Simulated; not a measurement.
# Simulated STM of Au(100)-p(2x2)-Br, bridge site

Aim: Tersoff-Hamann images and vacuum spectra of Au(100)-p(2x2)-Br, bridge site.

Main program and level: unnamed code; plane-wave DFT, PBE-D3(BJ), built-in PAW, in the first sound run; inputs show where later runs differ.

**1. Set-up**

The cell holds 17 atoms: 16 Au and 1 Br. Cell: a = 5.770 Å, b = 5.770 Å, c = 25.296 Å, α = 90.0°, β = 90.0°, γ = 90.0°. Vacuum lies along c.

**2. Relaxing the slab**

The structure is relaxed first, because levels and dipoles at a surface follow the positions of the outer atoms.

input.yaml reads:

```yaml
crystal:
  lattice:
    - [5.7699913345, 0.0, 0.0]
    - [0.0, 5.7699913345, 0.0]
    - [0.0, 0.0, 25.295992647]
  atoms:
    - { symbol: Au, position: [0.25, 0.25, 0.336021603] }
    - { symbol: Au, position: [0.25, 0.75, 0.336021603] }
    - { symbol: Au, position: [0.75, 0.25, 0.336021603] }
    - { symbol: Au, position: [0.75, 0.75, 0.336021603] }
    - { symbol: Au, position: [0.0, 0.0, 0.4166667878] }
    - { symbol: Au, position: [0.0, 0.5, 0.4166667878] }
    - { symbol: Au, position: [0.5, 0.0, 0.4166667878] }
    - { symbol: Au, position: [0.5, 0.5, 0.4166667878] }
    - { symbol: Au, position: [0.25, 0.25, 0.4973119725] }
    - { symbol: Au, position: [0.25, 0.75, 0.4973119725] }
    - { symbol: Au, position: [0.75, 0.25, 0.4973119725] }
    - { symbol: Au, position: [0.75, 0.75, 0.4973119725] }
    - { symbol: Au, position: [0.0, 0.0, 0.5779571572] }
    - { symbol: Au, position: [0.0, 0.5, 0.5779571572] }
    - { symbol: Au, position: [0.5, 0.0, 0.5779571572] }
    - { symbol: Au, position: [0.5, 0.5, 0.5779571572] }
    - { symbol: Br, position: [0.25, 0.0, 0.663978397] }
kpoints:
  mp_grid: { grid: [5, 5, 1] }
hamiltonian:
  xc: pbe
  dispersion: d3bj
scf:
  occupations: { method: fermi_dirac, width: 0.1 }
  convergence: { dr2_threshold: 1.0e-08 }
efield:
  axis: 3
  dipole_correction: true
  ramp_position: 0.97
  ramp_width: 0.06
relax:
  f_tol: 0.015
  max_steps: 90
  constraints: [{ sites: [0, 1, 2, 3, 4, 5, 6, 7] }]
output:
  write_potential: true
  write_density: true
  volumetric_format: npy
```

Command:

```bash
$ dft run input.yaml --threads 4 --pin off --max-ram 12288MiB --backend cpu --events-out ev --progress --plain --runs-dir out
```

Numbers of over 12 decimals in the logs are rounded to 6 here.

Output:

```text
Engine: dft, aarch64-unknown-linux-gnu
Pseudopotentials: kind: paw
Pseudopotential: Au, paw, valence charge 19, recommended cutoff 420 eV (normal), Au.paw
Pseudopotential: Br, paw, valence charge 7, recommended cutoff 420 eV (normal), Br.paw
Functional definition: PBE
  parameter kappa = 0.804
  parameter beta = 0.066725
  exchange = pbe_x(kappa = kappa, mu = beta*pi^2/3)
  correlation = pbe_c(beta = beta)
Crystal: 17 atoms, lattice volume = 842.174 Å³
Basis set: ecut = 420 eV, 16545 PW (Γ), exchange–correlation on 80×80×360 points (8 copies of the dense FFT grid, shifted against one another)
Bands: 187, of which v1, the nominal top of the filled ones, is band 156 counted from 1 (155 counted from 0)
Symmetry: 4 space group operations
Space group: Pmm2 (ITA 25), of the structure as read, at distance tolerance 9.4e-5 Å
k-points: 9 of 25
Non-local potential: Au, projectors of the file, l = 0: 3, l = 1: 2, l = 2: 2, l = 3: 1
Non-local potential: Br, projectors of the file, l = 0: 2, l = 1: 2, l = 2: 2
PAW form: soft (Blöchl's): semilocal exchange-correlation on the pseudo side does not see the compensation charge
PAW one-centre angular grid: Au, 590 points (default); XC on 64 Gauss nodes
PAW one-centre angular grid: Br, 110 points (default); XC on 64 Gauss nodes
Initial density: superposition of atomic densities (neutral atoms: chi_scale 0, normalization atom), corrected by the library's trained network
Initial wavefunctions: pseudopotential atomic-orbital guess
Functional: x = pbe(κ = 0.804, μ = 0.219515), c = pbe(β = 0.066725)
SCF iter   1: F=—  HF=-213177.634767 eV  |F-HF|=—  |Δ(HF+E_count)|=         —  Δρ=2.57e-3  dr2=7.72e-1  ethr=1.77e-3  p=-0.127 e·Å  D=-2.74e-2 V/Å  ΔV_dip=0.69 eV  dr2_dipole=1.92e-1  V_vac-E_F(+/−)=5.35/4.66 eV  ⟨swp⟩=8.2  Hψ=7766  notcnv=0  defer=71
efield: sawtooth ramp at fractional position 0.9700 (set: `efield.ramp_position`, or a place that a band, a saddle search or an elastic batch's reference lends), width 0.0600; the density the first Hamiltonian is built on has a dipole p = -0.127 e·Å; the dipole correction subtracts the counter field D = -2.74e-2 V/Å, which shifts the + side's vacuum level by +0.69 eV against the − side's; the planar-averaged density in the ramp window peaks in size at 9.5e-6 e/Å³
preconditioner: auto → LDOS  [metal: Δε(μ)=0.084 eV  Ē_g=8.852 eV  σ=0.100 eV  W_gap=0.21  n_scr=166 (ndim 8)  ℏωp=17.3 eV  f_vac=0.596  D(μ)=6.04/eV (n_scr^D=20)  β→1.0]
SCF iter   2: F=—  HF=-213177.600989 eV  |F-HF|=—  |Δ(HF+E_count)|=   3.38e-2  Δρ=1.64e-3  dr2=6.12e-2  ethr=2.48e-4  p=-0.079 e·Å  D=-1.71e-2 V/Å  ΔV_dip=0.43 eV  dr2_dipole=4.17e-4  V_vac-E_F(+/−)=5.51/5.08 eV  ⟨swp⟩=2.0  Hψ=2548  notcnv=0  defer=150
SCF iter   3: F=—  HF=-213177.591556 eV  |F-HF|=—  |Δ(HF+E_count)|=   9.43e-3  Δρ=7.15e-4  dr2=1.26e-2  ethr=1.97e-5  p=-0.090 e·Å  D=-1.94e-2 V/Å  ΔV_dip=0.49 eV  dr2_dipole=1.75e-3  V_vac-E_F(+/−)=5.48/4.99 eV  ⟨swp⟩=3.0  Hψ=2890  notcnv=0  defer=150
SCF iter   4: F=—  HF=-213177.589411 eV  |F-HF|=—  |Δ(HF+E_count)|=   2.15e-3  Δρ=1.49e-4  dr2=8.11e-4  ethr=4.06e-6  p=-0.084 e·Å  D=-1.80e-2 V/Å  ΔV_dip=0.45 eV  dr2_dipole=2.29e-4  V_vac-E_F(+/−)=5.48/5.03 eV  ⟨swp⟩=2.4  Hψ=2424  notcnv=0  defer=150
SCF iter   5: F=—  HF=-213177.589339 eV  |F-HF|=—  |Δ(HF+E_count)|=   7.15e-5  Δρ=3.55e-5  dr2=3.37e-5  ethr=2.61e-7  p=-0.082 e·Å  D=-1.76e-2 V/Å  ΔV_dip=0.45 eV  dr2_dipole=1.37e-5  V_vac-E_F(+/−)=5.48/5.04 eV  ⟨swp⟩=2.0  Hψ=2367  notcnv=0  defer=150
SCF iter   6: F=—  HF=-213177.589205 eV  |F-HF|=—  |Δ(HF+E_count)|=   1.34e-4  Δρ=1.51e-5  dr2=2.83e-6  ethr=1.08e-8  p=-0.081 e·Å  D=-1.74e-2 V/Å  ΔV_dip=0.44 eV  dr2_dipole=2.86e-7  V_vac-E_F(+/−)=5.48/5.04 eV  ⟨swp⟩=2.8  Hψ=2725  notcnv=0  defer=150
SCF iter   7: F=—  HF=-213177.588649 eV  |F-HF|=—  |Δ(HF+E_count)|=   5.56e-4  Δρ=4.79e-6  dr2=2.16e-7  ethr=9.10e-10  p=-0.081 e·Å  D=-1.74e-2 V/Å  ΔV_dip=0.44 eV  dr2_dipole=3.42e-8  V_vac-E_F(+/−)=5.48/5.04 eV  ⟨swp⟩=3.1  Hψ=3170  notcnv=0  defer=148
SCF iter   8: F=—  HF=-213177.588650 eV  |F-HF|=—  |Δ(HF+E_count)|=   2.54e-7  Δρ=1.28e-6  dr2=2.65e-8  ethr=6.95e-11  p=-0.081 e·Å  D=-1.74e-2 V/Å  ΔV_dip=0.44 eV  dr2_dipole=1.42e-9  V_vac-E_F(+/−)=5.48/5.04 eV  ⟨swp⟩=2.4  Hψ=2542  notcnv=0  defer=146
SCF iter   9: F=-213177.588650 eV  HF=-213177.588650 eV  |F-HF|=2.53e-8  |Δ(HF+E_count)|=   3.05e-8  Δρ=5.24e-7  dr2=3.15e-9  ethr=3.22e-12  p=-0.081 e·Å  D=-1.74e-2 V/Å  ΔV_dip=0.44 eV  dr2_dipole=7.02e-11  V_vac-E_F(+/−)=5.48/5.04 eV  ⟨swp⟩=10.2  Hψ=11853  notcnv=0
SCF 1 converged in 9 iterations: F = -213177.588650 eV  dr2 = 3.15e-9
  greatest PAW one-centre occupation: 1.000 electrons in one spin orbital (limit 2), on the Au atom at site 11 (counted from 0), in its partial waves of l = 0
relax step   1: F+E_penalty+E_count = -213177.58864956 eV  Δ(F+E_penalty+E_count) = +0.000e0 eV  max|allowed force component| = 6.701e-1 eV/Å  Δτ_max = 0.0000 Å  (9 SCF iters, accepted)
Initial density: handed on by an earlier stage of this run
Initial wavefunctions: those handed on with the density
iter 1 solved again at ethr=4.02e-5 eV; its pass at ethr=3.10e-3 eV (dr2=1.25e-1 eV) is discarded
SCF iter   1: F=—  HF=-213177.664263 eV  |F-HF|=—  |Δ(HF+E_count)|=         —  Δρ=4.19e-3  dr2=1.19e-1  ethr=4.02e-5  p=-0.081 e·Å  D=-1.74e-2 V/Å  ΔV_dip=0.44 eV  dr2_dipole=1.15e-3  V_vac-E_F(+/−)=5.50/5.06 eV  ⟨swp⟩=2.7  Hψ=6779  notcnv=0  defer=148
efield: sawtooth ramp at fractional position 0.9700 (set: `efield.ramp_position`, or a place that a band, a saddle search or an elastic batch's reference lends), width 0.0600; the density the first Hamiltonian is built on has a dipole p = -0.081 e·Å; the dipole correction subtracts the counter field D = -1.74e-2 V/Å, which shifts the + side's vacuum level by +0.44 eV against the − side's; the planar-averaged density in the ramp window peaks in size at 1.4e-5 e/Å³
preconditioner: auto → LDOS  [metal: Δε(μ)=0.031 eV  Ē_g=8.863 eV  σ=0.100 eV  W_gap=0.08  n_scr=166 (ndim 8)  ℏωp=17.3 eV  f_vac=0.593  D(μ)=5.83/eV (n_scr^D=20)  β→1.0]
SCF iter   2: F=—  HF=-213177.670487 eV  |F-HF|=—  |Δ(HF+E_count)|=   6.22e-3  Δρ=2.55e-3  dr2=1.52e-1  ethr=3.84e-5  p=-0.089 e·Å  D=-1.90e-2 V/Å  ΔV_dip=0.48 eV  dr2_dipole=1.17e-2  V_vac-E_F(+/−)=5.52/5.04 eV  ⟨swp⟩=2.2  Hψ=2749  notcnv=0  defer=148
SCF iter   3: F=—  HF=-213177.635523 eV  |F-HF|=—  |Δ(HF+E_count)|=   3.50e-2  Δρ=5.20e-4  dr2=3.39e-3  ethr=3.84e-5  p=-0.092 e·Å  D=-1.97e-2 V/Å  ΔV_dip=0.50 eV  dr2_dipole=4.29e-4  V_vac-E_F(+/−)=5.54/5.04 eV  ⟨swp⟩=2.0  Hψ=2622  notcnv=0  defer=148
[...]
SCF iter   7: F=-213177.679045 eV  HF=-213177.679045 eV  |F-HF|=4.31e-8  |Δ(HF+E_count)|=   1.84e-7  Δρ=1.10e-6  dr2=8.46e-9  ethr=3.22e-12  p=-0.087 e·Å  D=-1.86e-2 V/Å  ΔV_dip=0.47 eV  dr2_dipole=3.79e-11  V_vac-E_F(+/−)=5.51/5.04 eV  ⟨swp⟩=9.2  Hψ=12842  notcnv=0
SCF 3 converged in 7 iterations: F = -213177.679045 eV  dr2 = 8.46e-9
relax step   3: F+E_penalty+E_count = -213177.67904522 eV  Δ(F+E_penalty+E_count) = -4.465e-2 eV  max|allowed force component| = 5.280e-2 eV/Å  Δτ_max = 0.0529 Å  (7 SCF iters, accepted)
SCF iter   1: F=—  HF=-213177.680361 eV  |F-HF|=—  |Δ(HF+E_count)|=         —  Δρ=1.85e-4  dr2=3.56e-4  ethr=6.92e-7  p=-0.087 e·Å  D=-1.86e-2 V/Å  ΔV_dip=0.47 eV  dr2_dipole=6.70e-5  V_vac-E_F(+/−)=5.51/5.04 eV  ⟨swp⟩=3.4  Hψ=3929  notcnv=0  defer=155
efield: sawtooth ramp at fractional position 0.9700 (set: `efield.ramp_position`, or a place that a band, a saddle search or an elastic batch's reference lends), width 0.0600; the density the first Hamiltonian is built on has a dipole p = -0.087 e·Å; the dipole correction subtracts the counter field D = -1.86e-2 V/Å, which shifts the + side's vacuum level by +0.47 eV against the − side's; the planar-averaged density in the ramp window peaks in size at 1.3e-5 e/Å³
preconditioner: auto → LDOS  [metal: Δε(μ)=0.034 eV  Ē_g=8.865 eV  σ=0.100 eV  W_gap=0.08  n_scr=166 (ndim 8)  ℏωp=17.3 eV  f_vac=0.593  D(μ)=5.90/eV (n_scr^D=20)  β→1.0]
SCF iter   2: F=—  HF=-213177.680326 eV  |F-HF|=—  |Δ(HF+E_count)|=   3.50e-5  Δρ=1.28e-4  dr2=3.30e-4  ethr=1.14e-7  p=-0.085 e·Å  D=-1.83e-2 V/Å  ΔV_dip=0.46 eV  dr2_dipole=2.84e-5  V_vac-E_F(+/−)=5.50/5.04 eV  ⟨swp⟩=2.1  Hψ=3029  notcnv=0  defer=156
SCF iter   3: F=—  HF=-213177.680239 eV  |F-HF|=—  |Δ(HF+E_count)|=   8.68e-5  Δρ=3.31e-5  dr2=1.52e-5  ethr=1.06e-7  p=-0.085 e·Å  D=-1.83e-2 V/Å  ΔV_dip=0.46 eV  dr2_dipole=1.34e-6  V_vac-E_F(+/−)=5.50/5.04 eV  ⟨swp⟩=2.1  Hψ=2480  notcnv=0  defer=156
SCF iter   4: F=—  HF=-213177.679550 eV  |F-HF|=—  |Δ(HF+E_count)|=   6.89e-4  Δρ=9.51e-6  dr2=1.40e-6  ethr=4.90e-9  p=-0.085 e·Å  D=-1.82e-2 V/Å  ΔV_dip=0.46 eV  dr2_dipole=1.25e-7  V_vac-E_F(+/−)=5.50/5.04 eV  ⟨swp⟩=3.0  Hψ=3005  notcnv=0  defer=156
SCF iter   5: F=—  HF=-213177.679550 eV  |F-HF|=—  |Δ(HF+E_count)|=   1.11e-7  Δρ=2.20e-6  dr2=6.35e-8  ethr=4.51e-10  p=-0.085 e·Å  D=-1.82e-2 V/Å  ΔV_dip=0.46 eV  dr2_dipole=1.01e-8  V_vac-E_F(+/−)=5.50/5.04 eV  ⟨swp⟩=2.0  Hψ=2342  notcnv=0  defer=156
SCF iter   6: F=-213177.679550 eV  HF=-213177.679550 eV  |F-HF|=1.91e-8  |Δ(HF+E_count)|=   5.93e-8  Δρ=7.46e-7  dr2=7.19e-9  ethr=3.22e-12  p=-0.085 e·Å  D=-1.82e-2 V/Å  ΔV_dip=0.46 eV  dr2_dipole=9.83e-10  V_vac-E_F(+/−)=5.50/5.04 eV  ⟨swp⟩=10.8  Hψ=12109  notcnv=0
SCF 4 converged in 6 iterations: F = -213177.679550 eV  dr2 = 7.19e-9
relax step   4: F+E_penalty+E_count = -213177.67954964 eV  Δ(F+E_penalty+E_count) = -5.044e-4 eV  max|allowed force component| = 1.085e-2 eV/Å  Δτ_max = 0.0074 Å  (6 SCF iters, accepted)
NSCF: frozen V_eff on 9 k-points
the band table was solved once a step of the walk had ended and its energy, with any forces and stress, was formed, with the checks that follow a solve (8412 applications of the Hamiltonian). They found nothing against the state; the energy, forces and stress were not computed again (output.eigenvalues in the input reference)
WARN: The output density's exchange-correlation potential varies sharply where the density is thin. Do not read a vacuum level from v_tot or v_xc, or from such a field of the output density. On a cell that repeats whose density bears no net charge and no dipole along the vacuum's axis use v_es (v_loc + v_h of the components); under efield.dipole_correction with no amplitude use v_es + v_field, which holds any externa [...]
SCF converged after 6 iterations
Free energy (F): -213177.679550 eV
Harris-Foulkes:  -213177.679550 eV  (|F-HF|=1.91e-8)
Internal energy: -213177.493702 eV  (E = F + TS)
E sigma→0 (E₀):  -213177.586626 eV
Entropy (-TS):   -0.185847 eV (-10.932 meV/atom)
Fermi energy:    3.393907 eV
Dipole field:    D = -0.018205 V/Å  (p = -0.084731 e·Å, saw-weighted, corrected)
Work function:   Φ+ = 5.4999 eV   Φ− = 5.0393 eV
Levels:          The Fermi level and band energies are counted from a zero that moves with the ramp; work functions are not
--- Per-component energies (eV) ---
  E_band       = -8472.152530
  E_kinetic    = 9805.160047
  E_local      = -519971.742605  (includes V_loc(G=0)·N_el)
  E_nonlocal   = 1261.806898
  E_hartree    = 255367.723324
  E_xc         = -3903.736897
  E_vxc        = -4494.666171  (∫ρ·V_xc dr)
  E_paw        = -157557.740013  (= ΣΔE_a)
  E_vpaw       = -5802.869328  (= ΣTr[D̂ρ^β])
  E_aug_tail   = 0.023308  (compensation charges beyond the density's cutoff)
  E_efield     = 0.000771  (sawtooth field / dipole correction)
  E_vefield    = -5.284483  (∫n·V_field dr)
  E_ewald      = 201828.974422
  E_disp       = -7.962958  (pairwise vdW)
  E_smearing   = -0.185847  (= −TS)
  E_closure    = -0.000000  (closes the sum)
  Σ components = -213177.679550   (vs F -213177.679550, Δ=0.00e0)
--- Forces (eV/Å), atoms counted from 1 ---
  atom   1  Au     0.00000000     0.01107272    -0.16606266
  atom   2  Au     0.00000000    -0.01107272    -0.16606266
  atom   3  Au     0.00000000     0.01772079    -0.18859865
  atom   4  Au     0.00000000    -0.01772079    -0.18859865
  atom   5  Au     0.05790073     0.00000000     0.13167083
  atom   6  Au    -0.12379592     0.00000000     0.22009056
  atom   7  Au    -0.05790073     0.00000000     0.13167083
  atom   8  Au     0.12379592     0.00000000     0.22009056
  atom   9  Au     0.00000000     0.00173262    -0.00118653
  atom  10  Au     0.00000000    -0.00173262    -0.00118653
  atom  11  Au     0.00000000    -0.00058962     0.00474254
  atom  12  Au     0.00000000     0.00058962     0.00474254
  atom  13  Au     0.00191340     0.00000000     0.01007291
  atom  14  Au     0.00237585     0.00000000    -0.00528105
  atom  15  Au    -0.00191340     0.00000000     0.01007291
  atom  16  Au    -0.00237585     0.00000000    -0.00528105
  atom  17  Br     0.00000000     0.00000000    -0.01085204
  max |Σ_I F_I| component: 4.39e-5 eV/Å
--- Band table (eV; the first three rows and the last of 9) ---
  k-point 0: bands = [... 152 lower, 3.2264, 3.2416, 3.2420, 3.2930, 3.5399, 3.5399, 3.8469, 3.9664, ... 27 higher]
  k-point 1: bands = [... 152 lower, 2.1514, 3.4680, 3.4683, 3.5631, 3.7295, 3.9814, 4.4476, 5.1367, ... 27 higher]
  k-point 2: bands = [... 152 lower, 2.3635, 2.9806, 3.8996, 3.9379, 4.3678, 4.4566, 4.5504, 4.9730, ... 27 higher]
  k-point 8: bands = [... 152 lower, 1.8816, 2.1763, 2.3647, 2.8661, 3.1684, 3.7622, 4.0022, 4.6619, ... 27 higher]
--- Relaxed structure (4 steps of the walk, 4 accepted, 0 SCFs on fresh bases) ---
  F+E_penalty+E_count = -213177.67954964 eV   max|allowed force component| = 1.085e-2 eV/Å
  atoms:
    - { symbol: Au, position: [0.25, 0.25, 0.336022] }
    - { symbol: Au, position: [0.25, 0.75, 0.336022] }
    - { symbol: Au, position: [0.75, 0.25, 0.336022] }
    - { symbol: Au, position: [0.75, 0.75, 0.336022] }
    - { symbol: Au, position: [0.0, 0.0, 0.416667] }
    - { symbol: Au, position: [0.0, 0.5, 0.416667] }
    - { symbol: Au, position: [0.5, 0.0, 0.416667] }
    - { symbol: Au, position: [0.5, 0.5, 0.416667] }
    - { symbol: Au, position: [0.25, 0.248076, 0.499136] }
    - { symbol: Au, position: [0.25, 0.751924, 0.499136] }
    - { symbol: Au, position: [0.75, 0.246261, 0.499513] }
    - { symbol: Au, position: [0.75, 0.753739, 0.499513] }
    - { symbol: Au, position: [-0.010822, 0.0, 0.583342] }
    - { symbol: Au, position: [-0.000768275, 0.5, 0.579624] }
    - { symbol: Au, position: [0.510822, 0.0, 0.583342] }
    - { symbol: Au, position: [0.500768, 0.5, 0.579624] }
    - { symbol: Br, position: [0.25, 0.0, 0.668002] }
```

Elapsed: 3 min, on 4 threads of Arm Neoverse V1, shared host; peak memory 3.3 GiB.

This run has no spin polarisation although its electron count is odd.

The steps of the relaxation:

```tsv
step	energy less that of the first step (eV)	largest force component (eV/Å)
1	0.0000	0.6701
2	-0.0457	0.7734
3	-0.0904	0.0528
4	-0.0909	0.0109
```

The run keeps the 4 symmetry operations that it works with, so distortions that break them were not tested.

The atoms that moved most (Å):

```tsv
atom	dx	dy	dz	length
Au15	0.062	0.000	0.136	0.150
Au13	-0.062	0.000	0.136	0.150
Br17	0.000	0.000	0.102	0.102
Au11	0.000	-0.022	0.056	0.060
Au12	0.000	0.022	0.056	0.060
Au9	0.000	-0.011	0.046	0.047
Au10	0.000	0.011	0.046	0.047
Au14	-0.004	0.000	0.042	0.042
```

Numbers from this step:

- energy at zero smearing: -213177.5866 eV
- work function, upper face: 5.500 eV
- work function, lower face: 5.039 eV
- dipole along the normal: -0.08473 e·Å
- step between the vacuum levels: 0.4605 eV

The relaxation took 4 steps and lowered the energy by 0.091 eV; the largest force on the free atoms ends at 0.011 eV/Å.

The work function of the upper face is 5.50 eV.

(Continued in part 2 of 3.)

[Logs are printed without paths, hosts, clocks, repeated set-up lines and the standing remarks that a program may print on its own settings, such as how far it seeks lower states.]

[Hosts, paths, dates, database ids (printed as entryN), source tags and the programs' standing remarks are cut or masked in the printed files.]
